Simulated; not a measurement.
# The InCl3 monolayer under a gate

Wanted: Fermi level and gate voltage of the InCl3 monolayer as it is charged.

Method: plane-wave DFT, LDA, built-in PAW.

### 1. Set-up

The cell holds 8 atoms: 6 Cl and 2 In. Cell: a = 6.052 Å, b = 6.052 Å, c = 36.559 Å, α = 90.0°, β = 90.0°, γ = 120.0°. Vacuum lies along c.

Structure file:

```cif
data_structure
_symmetry_space_group_name_H-M 'P 1'
_symmetry_Int_Tables_number 1
_cell_length_a 6.0515
_cell_length_b 6.0515
_cell_length_c 36.5595
_cell_angle_alpha 90.000
_cell_angle_beta 90.000
_cell_angle_gamma 120.000
_cell_volume 1159.46
loop_
_atom_site_label
_atom_site_type_symbol
_atom_site_fract_x
_atom_site_fract_y
_atom_site_fract_z
_atom_site_occupancy
Cl1 Cl 0.64000 0.00000 0.46226 1
Cl2 Cl 0.00000 0.64000 0.46226 1
Cl3 Cl 0.36000 0.36000 0.46226 1
In4 In 0.33333 0.66667 0.50000 1
In5 In 0.66667 0.33333 0.50000 1
Cl6 Cl 0.36000 0.00000 0.53774 1
Cl7 Cl 0.00000 0.36000 0.53774 1
Cl8 Cl 0.64000 0.64000 0.53774 1
```

### 2. Relaxation

The starting cell is a guess, so the in-plane lattice and the atoms are relaxed first, with the slab cut off from its images along the normal.

Input file input.yaml:

```yaml
crystal:
  lattice:
    - [6.0515, 0.0, 0.0]
    - [-3.02575, 5.240752731, 0.0]
    - [0.0, 0.0, 36.5594840013]
  atoms:
    - { symbol: Cl, position: [0.64, 0.0, 0.4622603535] }
    - { symbol: Cl, position: [0.0, 0.64, 0.4622603535] }
    - { symbol: Cl, position: [0.36, 0.36, 0.4622603535] }
    - { symbol: In, position: [0.3333333333, 0.6666666667, 0.5] }
    - { symbol: In, position: [0.6666666667, 0.3333333333, 0.5] }
    - { symbol: Cl, position: [0.36, 0.0, 0.5377396465] }
    - { symbol: Cl, position: [0.0, 0.36, 0.5377396465] }
    - { symbol: Cl, position: [0.64, 0.64, 0.5377396465] }
  periodic: [true, true, false]
kpoints:
  mp_grid: { grid: [6, 6, 1] }
hamiltonian:
  xc: lda
scf:
  occupations: { method: fermi_dirac, width: 0.05 }
  convergence: { dr2_threshold: 1.0e-09 }
relax:
  f_tol: 0.004
  max_steps: 90
  cell: {}
output:
  write_potential: true
  write_density: true
  volumetric_format: npy
```

Launch:

```console
dft run input.yaml --threads 4 --pin off --max-ram 12288MiB --backend cpu --events-out ev --progress --plain --runs-dir out
```

Numbers of over 12 decimals in the logs are rounded to 6 here.

Log:

```text
Warning: relax.cell: scf.convergence.dr2_threshold = 1e-9 eV is looser than the 4.91387113866e-10 eV advised for a relaxation that steers and ends on the stress (1e-10 eV for each atom of the cell: 8, times the square of relax.cell.stress_2d_tol = 0.05 N/m over 12.8 Å (the atoms' height at the walk's start and 5 Å past either face), 3.919e-2 GPa, over a crystal's default 0.05). What an SCF threshold leaves in a stress goes as its square root, and in the free energy as the threshold itself, and one threshold admits the most on a small cell: [figures from the program's tests cut] Set scf.convergence.dr2_threshold to 4.91387113866e-10 eV or tighter. [rest of the remark cut]
Engine: dft, aarch64-unknown-linux-gnu
Pseudopotentials: kind: paw
Pseudopotential: Cl, paw, valence charge 7, recommended cutoff 420 eV (normal), Cl.paw
Pseudopotential: In, paw, valence charge 13, recommended cutoff 420 eV (normal), In.paw
Functional definition: SPW92
  exchange = slater_x
  correlation = pw_c
Crystal: 8 atoms, lattice volume = 1159.463 Å³
Basis set: ecut = 420 eV, 22605 PW (Γ)
Bands: 42, of which v1, the nominal top of the filled ones, is band 34 counted from 1 (33 counted from 0)
Symmetry: 12 space group operations
Space group: P-31m (ITA 162), of the structure as read, at distance tolerance 1.1e-4 Å
k-points: 7 of 36
Non-local potential: Cl, projectors of the file, l = 0: 2, l = 1: 2, l = 2: 2
Non-local potential: In, projectors of the file, l = 0: 2, l = 1: 2, l = 2: 2, l = 3: 2
PAW form: soft (Blöchl's): semilocal exchange-correlation on the pseudo side does not see the compensation charge
PAW frozen core: Cl, regenerated for the run's functional, and the local potential with it (the file was generated under x = pbe(κ = 0.804, μ = 0.219515), c = pbe(β = 0.066725))
PAW frozen core: In, regenerated for the run's functional, and the local potential with it (the file was generated under x = pbe(κ = 0.804, μ = 0.219515), c = pbe(β = 0.066725))
PAW one-centre angular grid: Cl, 110 points (default); XC on 64 Gauss nodes
PAW one-centre angular grid: In, 590 points (default); XC on 64 Gauss nodes
Initial density: superposition of atomic densities (neutral atoms: chi_scale 0, normalization atom), corrected by the library's trained network
Initial wavefunctions: pseudopotential atomic-orbital guess
Functional: x = slater, c = lda
SCF iter   1: F=—  HF=-17186.303777 eV  |F-HF|=—  |Δ(HF+E_count)|=         —  Δρ=3.20e-3  dr2=9.09e-2  ethr=1.77e-3  ⟨swp⟩=15.4  Hψ=2207  notcnv=0  defer=5
preconditioner: auto → Resta (q_TF=auto, 1.701 Å⁻¹)  ε∞=1.4  [insulator: Δε(μ)=4.881 eV  Ē_g=14.344 eV  σ=0.050 eV  W_gap=1.00  n_scr=108 (ndim 8)  ℏωp=9.0 eV  f_vac=0.818  D(μ)=0.00/eV (n_scr^D=0)  ε∞_Penn≈1.4  vacuum switching on, ρ_ref=1.5e-2 e/Å³]
SCF iter   2: F=—  HF=-17186.273228 eV  |F-HF|=—  |Δ(HF+E_count)|=   3.05e-2  Δρ=1.26e-3  dr2=9.08e-3  ethr=1.34e-4  ⟨swp⟩=3.7  Hψ=748  notcnv=0  defer=18
SCF iter   3: F=—  HF=-17186.271018 eV  |F-HF|=—  |Δ(HF+E_count)|=   2.21e-3  Δρ=3.45e-4  dr2=1.11e-3  ethr=1.34e-5  ⟨swp⟩=2.0  Hψ=500  notcnv=0  defer=18
SCF iter   4: F=—  HF=-17186.270844 eV  |F-HF|=—  |Δ(HF+E_count)|=   1.74e-4  Δρ=8.45e-5  dr2=1.25e-4  ethr=1.64e-6  ⟨swp⟩=3.0  Hψ=618  notcnv=0  defer=18
SCF iter   5: F=—  HF=-17186.270832 eV  |F-HF|=—  |Δ(HF+E_count)|=   1.13e-5  Δρ=1.37e-5  dr2=1.63e-6  ethr=1.83e-7  ⟨swp⟩=2.6  Hψ=516  notcnv=0  defer=18
SCF iter   6: F=—  HF=-17186.270807 eV  |F-HF|=—  |Δ(HF+E_count)|=   2.56e-5  Δρ=5.04e-6  dr2=2.72e-7  ethr=2.39e-9  ⟨swp⟩=3.1  Hψ=740  notcnv=0  defer=18
SCF iter   7: F=—  HF=-17186.270807 eV  |F-HF|=—  |Δ(HF+E_count)|=   7.37e-8  Δρ=1.37e-6  dr2=1.18e-8  ethr=4.00e-10  ⟨swp⟩=3.3  Hψ=669  notcnv=0  defer=18
SCF iter   8: F=-17186.270807 eV  HF=-17186.270807 eV  |F-HF|=1.82e-11  |Δ(HF+E_count)|=   2.63e-9  Δρ=2.08e-7  dr2=3.98e-10  ethr=1.47e-12  ⟨swp⟩=11.3  Hψ=2549  notcnv=0
SCF 1 converged in 8 iterations: F = -17186.270807 eV  dr2 = 3.98e-10
  greatest PAW one-centre occupation: 0.990 electrons in one spin orbital (limit 2), on the In atom at site 4 (counted from 0), in its partial waves of l = 2
relax step   1: F+E_penalty+E_count = -17186.27080661 eV  Δ(F+E_penalty+E_count) = +0.000e0 eV  max|allowed force component| = 1.469e0 eV/Å  Δτ_max = 0.0000 Å  P = +6.739 N/m  Ω = 1159.463 Å³  fix = [c, alpha, beta]  reactions: c +0.000 N/m  (8 SCF iters, accepted)
Crystal: 8 atoms, lattice volume = 1203.844 Å³
Basis set: ecut = 420 eV, 23541 PW (Γ)
Initial density: handed on by an earlier stage of this run
Initial wavefunctions: those handed on with the density
iter 1 solved again at ethr=3.02e-4 eV; its pass at ethr=3.10e-3 eV (dr2=2.05e-1 eV) is discarded
SCF iter   1: F=—  HF=-17187.196167 eV  |F-HF|=—  |Δ(HF+E_count)|=         —  Δρ=3.39e-3  dr2=2.09e-1  ethr=3.02e-4  ⟨swp⟩=4.1  Hψ=2007  notcnv=0
preconditioner: auto → Resta (q_TF=auto, 1.690 Å⁻¹)  ε∞=1.4  [insulator: Δε(μ)=3.978 eV  Ē_g=13.667 eV  σ=0.050 eV  W_gap=1.00  n_scr=108 (ndim 8)  ℏωp=8.8 eV  f_vac=0.814  D(μ)=0.00/eV (n_scr^D=0)  ε∞_Penn≈1.4  vacuum switching on, ρ_ref=1.4e-2 e/Å³]
SCF iter   2: F=—  HF=-17187.138485 eV  |F-HF|=—  |Δ(HF+E_count)|=   5.77e-2  Δρ=1.32e-3  dr2=2.23e-2  ethr=3.02e-4  ⟨swp⟩=4.9  Hψ=564  notcnv=0
SCF iter   3: F=—  HF=-17187.132565 eV  |F-HF|=—  |Δ(HF+E_count)|=   5.92e-3  Δρ=6.61e-4  dr2=3.06e-3  ethr=3.27e-5  ⟨swp⟩=3.6  Hψ=710  notcnv=0  defer=3
SCF iter   4: F=—  HF=-17187.132143 eV  |F-HF|=—  |Δ(HF+E_count)|=   4.22e-4  Δρ=2.36e-4  dr2=4.04e-4  ethr=4.49e-6  ⟨swp⟩=2.3  Hψ=548  notcnv=0  defer=3
SCF iter   5: F=—  HF=-17187.132076 eV  |F-HF|=—  |Δ(HF+E_count)|=   6.65e-5  Δρ=4.93e-5  dr2=1.41e-5  ethr=5.95e-7  ⟨swp⟩=2.7  Hψ=612  notcnv=0  defer=3
SCF iter   6: F=—  HF=-17187.132082 eV  |F-HF|=—  |Δ(HF+E_count)|=   5.97e-6  Δρ=6.43e-6  dr2=4.66e-7  ethr=2.07e-8  ⟨swp⟩=2.4  Hψ=509  notcnv=0  defer=3
SCF iter   7: F=—  HF=-17187.132056 eV  |F-HF|=—  |Δ(HF+E_count)|=   2.58e-5  Δρ=1.12e-6  dr2=1.74e-8  ethr=6.85e-10  ⟨swp⟩=3.1  Hψ=670  notcnv=0  defer=3
SCF iter   8: F=-17187.132056 eV  HF=-17187.132056 eV  |F-HF|=4.37e-11  |Δ(HF+E_count)|=   1.60e-9  Δρ=2.56e-7  dr2=5.28e-10  ethr=1.47e-12  ⟨swp⟩=8.6  Hψ=2560  notcnv=0
SCF 2 converged in 8 iterations: F = -17187.132056 eV  dr2 = 5.28e-10
  greatest PAW one-centre occupation: 0.988 electrons in one spin orbital (limit 2), on the In atom at site 4 (counted from 0), in its partial waves of l = 2
[...]
SCF iter   3: F=—  HF=-17187.171979 eV  |F-HF|=—  |Δ(HF+E_count)|=   5.87e-4  Δρ=2.03e-4  dr2=3.44e-4  ethr=3.29e-6  ⟨swp⟩=3.0  Hψ=594  notcnv=0
SCF iter   4: F=—  HF=-17187.171880 eV  |F-HF|=—  |Δ(HF+E_count)|=   9.92e-5  Δρ=3.39e-5  dr2=8.37e-6  ethr=5.06e-7  ⟨swp⟩=3.1  Hψ=611  notcnv=0
SCF iter   5: F=—  HF=-17187.171879 eV  |F-HF|=—  |Δ(HF+E_count)|=   6.84e-7  Δρ=7.39e-6  dr2=4.25e-7  ethr=1.23e-8  ⟨swp⟩=3.0  Hψ=678  notcnv=0
SCF iter   6: F=—  HF=-17187.171858 eV  |F-HF|=—  |Δ(HF+E_count)|=   2.13e-5  Δρ=8.92e-7  dr2=6.82e-9  ethr=6.26e-10  ⟨swp⟩=2.7  Hψ=579  notcnv=0
SCF iter   7: F=-17187.171858 eV  HF=-17187.171858 eV  |F-HF|=7.28e-10  |Δ(HF+E_count)|=  6.62e-10  Δρ=2.32e-7  dr2=9.21e-10  ethr=1.47e-12  ⟨swp⟩=11.0  Hψ=2421  notcnv=0
SCF 3 converged in 7 iterations: F = -17187.171858 eV  dr2 = 9.21e-10
relax step   3: F+E_penalty+E_count = -17187.17185766 eV  Δ(F+E_penalty+E_count) = -3.980e-2 eV  max|allowed force component| = 5.766e-2 eV/Å  Δτ_max = 0.0480 Å  P = +0.140 N/m  Ω = 1236.326 Å³  energy of the carried Pulay correction = -2.228e-3 eV  fix = [c, alpha, beta]  reactions: c +0.000 N/m  (7 SCF iters, accepted)
[...]
relax step   4: F+E_penalty+E_count = -17187.18043400 eV  Δ(F+E_penalty+E_count) = -8.576e-3 eV  max|allowed force component| = 2.479e-2 eV/Å  Δτ_max = 0.0288 Å  P = +0.132 N/m  Ω = 1251.353 Å³  energy of the carried Pulay correction = -2.647e-3 eV  fix = [c, alpha, beta]  reactions: c +0.000 N/m  (7 SCF iters, accepted)
[...]
relax step   5: F+E_penalty+E_count = -17187.18169193 eV  Δ(F+E_penalty+E_count) = -1.258e-3 eV  max|allowed force component| = 1.487e-2 eV/Å  Δτ_max = 0.0138 Å  P = -0.061 N/m  Ω = 1261.276 Å³  energy of the carried Pulay correction = -2.921e-3 eV  fix = [c, alpha, beta]  reactions: c -0.000 N/m  (7 SCF iters, accepted)
[...]
relax step   6: F+E_penalty+E_count = -17187.18186663 eV  Δ(F+E_penalty+E_count) = -1.747e-4 eV  max|allowed force component| = 2.093e-4 eV/Å  Δτ_max = 0.0033 Å  P = +0.001 N/m  Ω = 1261.139 Å³  energy of the carried Pulay correction = -2.917e-3 eV  fix = [c, alpha, beta]  reactions: c +0.000 N/m  (6 SCF iters, accepted)
Initial wavefunctions: pseudopotential atomic-orbital guess (no wavefunctions were taken with the density)
iter 1 solved again at ethr=6.76e-7 eV; its pass at ethr=3.10e-3 eV (dr2=4.60e-4 eV) is discarded
SCF iter   1: F=—  HF=-17187.184348 eV  |F-HF|=—  |Δ(HF+E_count)|=         —  Δρ=3.32e-5  dr2=1.83e-6  ethr=6.76e-7  ⟨swp⟩=5.1  Hψ=3124  notcnv=0
preconditioner: auto → Resta (q_TF=auto, 1.677 Å⁻¹)  ε∞=1.4  [insulator: Δε(μ)=3.981 eV  Ē_g=13.741 eV  σ=0.050 eV  W_gap=1.00  n_scr=108 (ndim 8)  ℏωp=8.6 eV  f_vac=0.817  D(μ)=0.00/eV (n_scr^D=0)  ε∞_Penn≈1.4  vacuum switching on, ρ_ref=1.4e-2 e/Å³]
SCF iter   2: F=—  HF=-17187.184254 eV  |F-HF|=—  |Δ(HF+E_count)|=   9.47e-5  Δρ=1.56e-5  dr2=4.21e-7  ethr=2.70e-9  ⟨swp⟩=2.9  Hψ=627  notcnv=0
SCF iter   3: F=—  HF=-17187.184323 eV  |F-HF|=—  |Δ(HF+E_count)|=   6.95e-5  Δρ=3.85e-6  dr2=7.76e-8  ethr=6.19e-10  ⟨swp⟩=2.7  Hψ=568  notcnv=0
SCF iter   4: F=—  HF=-17187.184332 eV  |F-HF|=—  |Δ(HF+E_count)|=   8.91e-6  Δρ=7.75e-7  dr2=6.77e-9  ethr=1.14e-10  ⟨swp⟩=2.4  Hψ=569  notcnv=0
SCF iter   5: F=-17187.184333 eV  HF=-17187.184333 eV  |F-HF|=1.30e-8  |Δ(HF+E_count)|=   6.80e-7  Δρ=1.29e-7  dr2=1.63e-10  ethr=1.47e-12  ⟨swp⟩=22.4  Hψ=2833  notcnv=0
SCF 7 converged in 5 iterations: F = -17187.184333 eV  dr2 = 1.63e-10
relax step   7: F+E_penalty+E_count = -17187.18433263 eV  Δ(F+E_penalty+E_count) = -2.466e-3 eV  max|allowed force component| = 5.071e-4 eV/Å  Δτ_max = 0.0000 Å  P = -0.001 N/m  Ω = 1261.139 Å³  fix = [c, alpha, beta]  reactions: c -0.000 N/m  stress off target by 1.09e-3 N/m on what of the cell is left free  SCF on the basis re-selected at this cell (its energy is not comparable with the rows above)  (5 SCF iters)
basis re-selected at this cell: Δ(F+E_penalty+E_count) = -2.466e-3 eV, ΔP = -0.002 N/m vs the last step (what re-selecting the basis moved, of the pressure what is left beyond the Pulay correction that the steps carried, after the strain that the cell walked since its last selection, with what the two solves' SCF thresholds leave and, on support functions, any second-order correction that the steps lacked; it is no m [...]
WARN: The output density's exchange-correlation potential varies sharply where the density is thin. Do not read a vacuum level from v_tot or v_xc, or from such a field of the output density. On a cell that repeats whose density bears no net charge and no dipole along the vacuum's axis use v_es (v_loc + v_h of the components); under efield.dipole_correction with no amplitude use v_es + v_field, which holds any externa [...]
SCF converged after 5 iterations
Free energy (F): -17187.184333 eV
Harris-Foulkes:  -17187.184333 eV  (|F-HF|=1.30e-8)
Internal energy: -17187.184333 eV  (E = F + TS)
E sigma→0 (E₀):  -17187.184333 eV
Fermi energy:    -6.192204 eV
--- Per-component energies (eV) ---
  E_band       = -1022.236076
  E_kinetic    = 1455.291612
  E_local      = -97938.754166  (includes V_loc(G=0)·N_el)
  E_nonlocal   = 928.101815
  E_hartree    = 48033.470354
  E_xc         = -1057.038605
  E_vxc        = -924.413353  (∫ρ·V_xc dr)
  E_paw        = -11791.203735  (= ΣΔE_a)
  E_vpaw       = -609.405020  (= ΣTr[D̂ρ^β])
  E_aug_tail   = 0.000657  (compensation charges beyond the density's cutoff)
  E_ewald      = 43181.235710
  E_core_change = 1.712023  (= ΣΔE_core)
  E_smearing   = -0.000000  (= −TS)
  E_closure    = -0.000000  (closes the sum)
  Σ components = -17187.184333   (vs F -17187.184333, Δ=0.00e0)
--- Forces (eV/Å), atoms counted from 1 ---
  atom   1  Cl    -0.00050712     0.00000000     0.00044242
  atom   2  Cl     0.00025356    -0.00043918     0.00044242
  atom   3  Cl     0.00025356     0.00043918     0.00044242
  atom   4  In     0.00000000    -0.00000000     0.00000000
  atom   5  In    -0.00000000     0.00000000    -0.00000000
  atom   6  Cl     0.00050712     0.00000000    -0.00044242
  atom   7  Cl    -0.00025356     0.00043918    -0.00044242
  atom   8  Cl    -0.00025356    -0.00043918    -0.00044242
  max |Σ_I F_I| component: 1.39e-17 eV/Å
--- 2D stress c σ (N/m, compression-positive) ---
       -0.001085       0.000000       0.000000
        0.000000      -0.001085       0.000000
        0.000000       0.000000      -0.000000
  P = ½ c Tr σ = -0.0011 N/m
--- Band table (eV; the first three rows and the last of 7) ---
  k-point 0: bands = [... 30 lower, -8.3879, -8.3879, -8.2626, -8.2626, -4.2778, -3.8387, -1.8190 (-1.8190°), -0.3850 (-0.3854°), ... 4 higher]
  k-point 1: bands = [... 30 lower, -8.6132, -8.5022, -8.3164, -8.2778, -4.1021, -3.8534, -1.5184 (-1.5184°), -0.6424 (-0.6424°), ... 4 higher]
  k-point 2: bands = [... 30 lower, -8.5114, -8.4253, -8.4137, -8.3954, -3.9803, -3.7956, -1.0313 (-1.0313°), -0.7601 (-0.7601°), ... 4 higher]
  k-point 6: bands = [... 30 lower, -8.5779, -8.4103, -8.2794, -8.2794, -3.9400, -3.9400, -1.2218, -1.2218, ... 4 higher]
  ° read free of the cell's end (the report's vacuum.weakly_bound_levels)
--- Relaxed structure (6 steps of the walk, 6 accepted, 1 SCFs on fresh bases) ---
  F+E_penalty+E_count = -17187.18433263 eV   max|allowed force component| = 5.071e-4 eV/Å   (the final SCF, on the basis selected at the relaxed cell)
  cell:  # Å, volume = 1261.1393 Å³
    - [6.311262, 0.0, 0]
    - [-3.155631, 5.465713, 0]
    - [0, 0, 36.5594840013]
  atoms:
    - { symbol: Cl, position: [0.649694, -3.31006549062193e-19, 0.460786] }
    - { symbol: Cl, position: [-1.1102230246251565e-16, 0.649694, 0.460786] }
    - { symbol: Cl, position: [0.350306, 0.350306, 0.460786] }
    - { symbol: In, position: [0.333333, 0.666667, 0.500000] }
    - { symbol: In, position: [0.666667, 0.333333, 0.500000] }
    - { symbol: Cl, position: [0.350306, -3.310065490621858e-19, 0.539214] }
    - { symbol: Cl, position: [2.7755575615628914e-17, 0.350306, 0.539214] }
    - { symbol: Cl, position: [0.649694, 0.649694, 0.539214] }
```

Wall time 41 s (4 threads of Arm Neoverse V2, shared host); peak memory 1.8 GiB.

The steps of the relaxation:

```tsv
step	energy less that of the first step (eV)	largest force component (eV/Å)	volume (Å³)
1	0.0000	1.4695	1159.46
2	-0.8612	0.1758	1203.84
3	-0.9011	0.0577	1236.33
4	-0.9096	0.0248	1251.35
5	-0.9109	0.0149	1261.28
6	-0.9111	0.0002	1261.14
7*	-0.9135	0.0005	1261.14
```

Relaxation steps marked * repeat the geometry before them on a plane-wave basis chosen anew for their cell, so energy and pressure can jump there.

Forces are held to the 12 operations that the run works with; a distortion that breaks them can't arise in this run.

```tsv
cell as run	before	after	change
a (Å)	6.052	6.311	+4.3 %
b (Å)	6.052	6.311	+4.3 %
```

The atoms that moved most (Å, along periodic axes as changes of fractional coordinates times the final cell, across vacuum about the mean position):

```tsv
atom	dx	dy	dz	length
Cl1	0.061	0.000	-0.054	0.082
Cl3	-0.031	-0.053	-0.054	0.082
Cl2	-0.031	0.053	-0.054	0.082
Cl6	-0.061	0.000	0.054	0.082
Cl7	0.031	-0.053	0.054	0.082
Cl8	0.031	0.053	0.054	0.082
```

This step gave:

```
gap on the k-mesh : 3.981 eV
```

The lattice constant a goes from 6.052 to 6.311 Å.

(Continued in part 2 of 3.)

[Logs are printed without paths, hosts, clocks, repeated set-up lines and the standing remarks that a program may print on its own settings, such as how far it seeks lower states.]

[Hosts, paths, dates, database ids (printed as entryN), source tags and the programs' standing remarks are cut or masked in the printed files.]

[Maps of the electrostatic potential energy from the program leave out the sawtooth potential of an applied field or a dipole correction, so their vacuum need not be flat; planar profiles and work functions include it.]
